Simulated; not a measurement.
Entries from a set of simulations; values are calculated unless marked as measured.

```xyz
29
Lattice="2.689 0.000 0.000 0.000 2.689 0.000 0.000 0.000 69.479" Properties=species:S:1:pos:R:3 subject="Rh(100) + 3 layers Ir(100) / 4.0 Å vacuum / Rh(100) under bias" method="plane-wave DFT, PBE, PAW files; density and current solved under bias between two reservoirs (Landauer), atoms on ideal sites; PAW set soft_1 (and 2 further levels or steps)" program="unnamed code" settings_of_one_run="cutoff 420 eV, 7×7×1 k-mesh, Fermi-Dirac occupations, smearing width 0.1 eV, lead face Rh(100), overlayer Ir(100), overlayer layers 3, gap 4 A, plane to plane, PAW set soft 1" cost="2 runs, 78 min in all on 4 threads of Intel Xeon Platinum 8259CL at 2.50GHz (Skylake/Cascade Lake), shared host (the runs of this entry)" notes="The program’s warnings: xc potential rough in thin density. On every other k-point the current differs by up to 4.9 % (at 1 V), a sign, though no proof, that the mesh serves. Spin-orbit coupling is left out, which matters for Ir." conductance_at_0_v="5.4e14 S/m²" current_density_at_minus_1_v="-3.49e14 A/m²" current_density_at_minus_0p5_v="-2.22e14 A/m²" current_density_at_0p5_v="2.17e14 A/m²" current_density_at_1_v="3.56e14 A/m²" voltage_drop_at_1_v="0.862 V"
Rh    0.000    0.000    7.000
Rh    1.345    1.345    8.902
Rh    0.000    0.000   10.803
Rh    1.345    1.345   12.705
Rh    0.000    0.000   14.606
Rh    1.345    1.345   16.508
Rh    0.000    0.000   18.409
Rh    1.345    1.345   20.311
Rh    0.000    0.000   22.212
Rh    1.345    1.345   24.114
Rh    0.000    0.000   26.015
Rh    1.345    1.345   27.917
Rh    0.000    0.000   29.819
Ir    1.345    1.345   31.748
Ir    0.000    0.000   33.704
Ir    1.345    1.345   35.661
Rh    1.345    1.345   39.661
Rh    0.000    0.000   41.562
Rh    1.345    1.345   43.464
Rh    0.000    0.000   45.365
Rh    1.345    1.345   47.267
Rh    0.000    0.000   49.168
Rh    1.345    1.345   51.070
Rh    0.000    0.000   52.972
Rh    1.345    1.345   54.873
Rh    0.000    0.000   56.775
Rh    1.345    1.345   58.676
Rh    0.000    0.000   60.578
Rh    1.345    1.345   62.479
```

[Logs are printed without paths, hosts, clocks, repeated set-up lines and the standing remarks that a program may print on its own settings, such as how far it seeks lower states.]

[Hosts, paths, dates, database ids (printed as entryN), source tags and the programs' standing remarks are cut or masked in the printed files.]
